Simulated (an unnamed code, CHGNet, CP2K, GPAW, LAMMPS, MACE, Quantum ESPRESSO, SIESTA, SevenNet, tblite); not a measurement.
# GPAW runs on water on Al(100) at 300 K (96 atoms), part 2 of 2

Wanted: GPAW inputs and outputs for water on Al(100) at 300 K (96 atoms), checked against a plane-wave reference.

Program: GPAW 26.7.0; the method stands at each step. Banners, paths, timers and routine set-up lines are dropped from the logs unmarked, and long logs keep their key lines alone; longer cuts are marked.

So far. Step 3 (PBE, LCAO dzp, h 0.18 Å, other mixer settings): Against the first run (58 %), the force difference from the reference is 58 %: another solver or mixer reaches the same state. Step 4 (PBE, LCAO szp(dzp), h 0.18 Å): Against the first run (58 %), the force difference from the reference is 226 %, with 664 basis functions against 928: the smaller basis costs accuracy.

### 5. revPBE, LCAO dzp, h 0.18 Å

Method: Kohn-Sham DFT, revPBE, PAW, atomic orbitals (dzp).

run.py reads:

```python
import numpy as np
from ase.io import read
from gpaw import GPAW, FermiDirac
from ase.parallel import parprint as print

atoms = read("structure.xyz")
atoms.calc = GPAW(
    mode="lcao",
    basis="dzp",
    h=0.18,
    xc="revPBE",
    kpts={"size": (1, 1, 1), "gamma": True},
    occupations=FermiDirac(0.05),
    maxiter=200,
    symmetry={"point_group": False},
    txt="gpaw.txt",
)
energy = atoms.get_potential_energy(force_consistent=True)
forces = atoms.get_forces()
print(f"energy {energy:.6f} eV")
print("forces (eV/A)")
for i, (a, f) in enumerate(zip(atoms, forces)):
    print(f"{i:4d} {a.symbol:2s} {f[0]:10.5f} {f[1]:10.5f} {f[2]:10.5f}")
print(f"Fermi level {atoms.calc.get_fermi_level():.4f} eV")
for k in range(len(atoms.calc.get_ibz_k_points())):
    for s in range(atoms.calc.get_number_of_spins()):
        e = atoms.calc.get_eigenvalues(kpt=k, spin=s)
        n = np.searchsorted(e, atoms.calc.get_fermi_level())
        print(f"k {k} spin {s} levels about the Fermi level:", np.round(e[max(n - 6, 0):n], 4).tolist(), "|", np.round(e[n:n + 6], 4).tolist())
```

structure.xyz reads:

```xyz
96
Lattice="8.59135 0.00000 0.00000 0.00000 8.59135 0.00000 0.00000 0.00000 16.80510" Properties=species:S:1:pos:R:3 pbc="T T T"
[... 96 atom lines left out: the same atoms as in the first run ...]
```

Launch:

```bash
$ OMP_NUM_THREADS=1 mpirun -np 2 gpaw python run.py > output.txt
```

Log:

```text
energy -370.276159 eV
forces (eV/A)
   0 Al   -0.07961   -0.04604    1.24579
   1 Al    0.02926   -0.20180    1.32930
   2 Al    0.15503   -0.24956    1.28579
   3 Al    0.00116    0.05611    1.35426
   4 Al   -0.09092   -0.04352    1.41838
   5 Al    0.07605    0.20364    1.42094
   6 Al    0.10413   -0.07102    0.76724
   7 Al   -0.20661    0.10741    1.30776
   8 Al    0.30210   -0.00133    1.14426
   9 Al   -0.02773   -0.01642   -0.58721
  10 Al    0.11894   -0.06841   -0.59864
  11 Al   -0.12381    0.03262   -0.59690
[...]
91 H    -0.79463    0.05869   -0.29254
  92 H     0.17749    0.41851   -0.25680
  93 O     0.15995    0.71836    0.56683
  94 H     0.23987   -0.31525   -0.34293
  95 H    -0.61059   -0.15751    0.05003
Fermi level 3.7860 eV
k 0 spin 0 levels about the Fermi level: [3.4391, 3.4553, 3.6244, 3.6307, 3.6381, 3.6461] | [3.8167, 3.8478, 3.8681, 3.8741, 3.8792, 3.8896]
```

gpaw.txt:

```text
Input parameters:
  mode=LCAO(),
  basis={'default': 'dzp'},
  h=0.18,
  kpts=MonkhorstPack(size=(1, 1, 1), gamma=True),
  maxiter=200,
  occupations=Occupations(name='fermi-dirac', width=0.05, fixmagmom=False),
  symmetry=Symmetry(point_group=False),
  xc=XC(name='revPBE')
[... lines left out ...]
  Fermi-Dirac:
[... lines left out ...]
convergence criteria:
- Maximum [total energy] change in last 3 cyles: 0.0005 eV / valence electron
[... lines left out ...]
Converged in 19 steps
[... lines left out ...]
  Free energy:    -370.276159
[... lines left out ...]
dipole moment: (-72.046241, -116.275086, -260.308245)  # |e|*Ang
Fermi level: 3.786
Eigenvalues  # (at kpt = [0.000, 0.000, 0.000])
| band index |      eig [eV] | occ [0-2] |
|------------|---------------|-----------|
|          0 |       -19.328 |     2.000 |
|        ... |               |           |
|        125 |         3.285 |     2.000 |
|        126 |         3.373 |     1.999 |
[...]
|        140 |         3.975 |     0.045 |
|        ... |               |           |
|        164 |         7.148 |     0.000 |
Gap: 0.171 eV
Transition (v -> c):
  (s=0, k=0, n=132, [0.00, 0.00, 0.00]) -> (s=0, k=0, n=133, [0.00, 0.00, 0.00])
No difference between direct/indirect transitions
```

Compared with the plane-wave run:

```
r.m.s. force component                  : 0.4701 eV/Å
r.m.s. difference of force components   : 268.2 meV/Å
longest difference of force vectors     : 781.6 meV/Å
force difference over r.m.s. force      : 49.72 %
slope of forces against the reference's : 0.7562
correlation of force components         : 0.8676
```

Against the first run (58 %), the force difference from the reference is 50 %; another functional landing nearer a PBE reference means that errors partly cancel.

### 6. The ladder

Differences are against the plane-wave reference, forces as r.m.s. over components; share is that over the reference's r.m.s. force, slope the least-squares factor from reference forces to these. Total energies of different programs have different zeros and aren't compared.

```
                                               run  Δ force, r.m.s. (meV/Å)  share (%)   slope  cores
                                         reference                        -          -       -      8
                      GPAW PBE, LCAO dzp, h 0.18 Å                      310       57.6   0.686      2
GPAW PBE, LCAO dzp, h 0.18 Å, other mixer settings                      311       57.7   0.687      2
        GPAW PBE, LCAO szp(dzp), h 0.18 Å (coarse)                     1219        226  -0.210      1
                   GPAW revPBE, LCAO dzp, h 0.18 Å                      268       49.7   0.756      2
```

Rows marked coarse were listed beforehand as settings not expected to be converged; some can still land near the reference.

Within one program, basis, potentials and functional, energies share a zero. Each run against its twin at the usual cutoff or grid and solver:

```
                                               run                twin  Δ energy (meV/atom)  Δ force, r.m.s. (meV/Å)
GPAW PBE, LCAO dzp, h 0.18 Å, other mixer settings  LCAO dzp, h 0.18 Å                    0                     1.66
```

### 7. Summary of results

| Item | Value |
| --- | --- |
| nearest in forces | GPAW revPBE, LCAO dzp, h 0.18 Å, 50 % |

The PBE runs in local orbitals, coarse settings apart, differ by 58 % in each run; basis, grid and potentials can all enter, and differences of this size make the forces unusable. Rows with another functional or a dispersion term differ by 50 % (GPAW revPBE, LCAO dzp, h 0.18 Å), which mixes the change of model with differences of basis and potentials. Runs with settings chosen to be coarse differ by 226 % (GPAW PBE, LCAO szp(dzp), h 0.18 Å), their programs' other errors included. In GPAW PBE, LCAO dzp, h 0.18 Å the difference has nearly one length on every H (0.62 eV/Å) and points along its bond, outwards: this method prefers longer bonds, and stiff bonds to hydrogen turn a small shift into a large force. With short bonds to hydrogen, sets of potentials differ among themselves by several per cent in forces even at converged cutoffs, so the reference isn't exact here either. The network of contacts between molecules at the start is that of the classical potential that made the cell, and needn't be the one that DFT or experiment would give. The reference's PBE has no dispersion term, which matters for the binding between molecules or layers. The electronic-structure runs sample only Γ, in a cell whose shortest periodic width is 9 Å, which is coarse for a cell with partly filled levels.

[Also dropped from logs without a mark: logging warnings of Python, and SIESTA's first energy breakdown and zero terms.]

[Logs are printed without paths, hosts, clocks, repeated set-up lines and the standing remarks that a program may print on its own settings, such as how far it seeks lower states.]

[Hosts, paths, dates, database ids (printed as entryN), source tags and the programs' standing remarks are cut or masked in the printed files.]

[This study's Quantum ESPRESSO runs used version 7.5.]
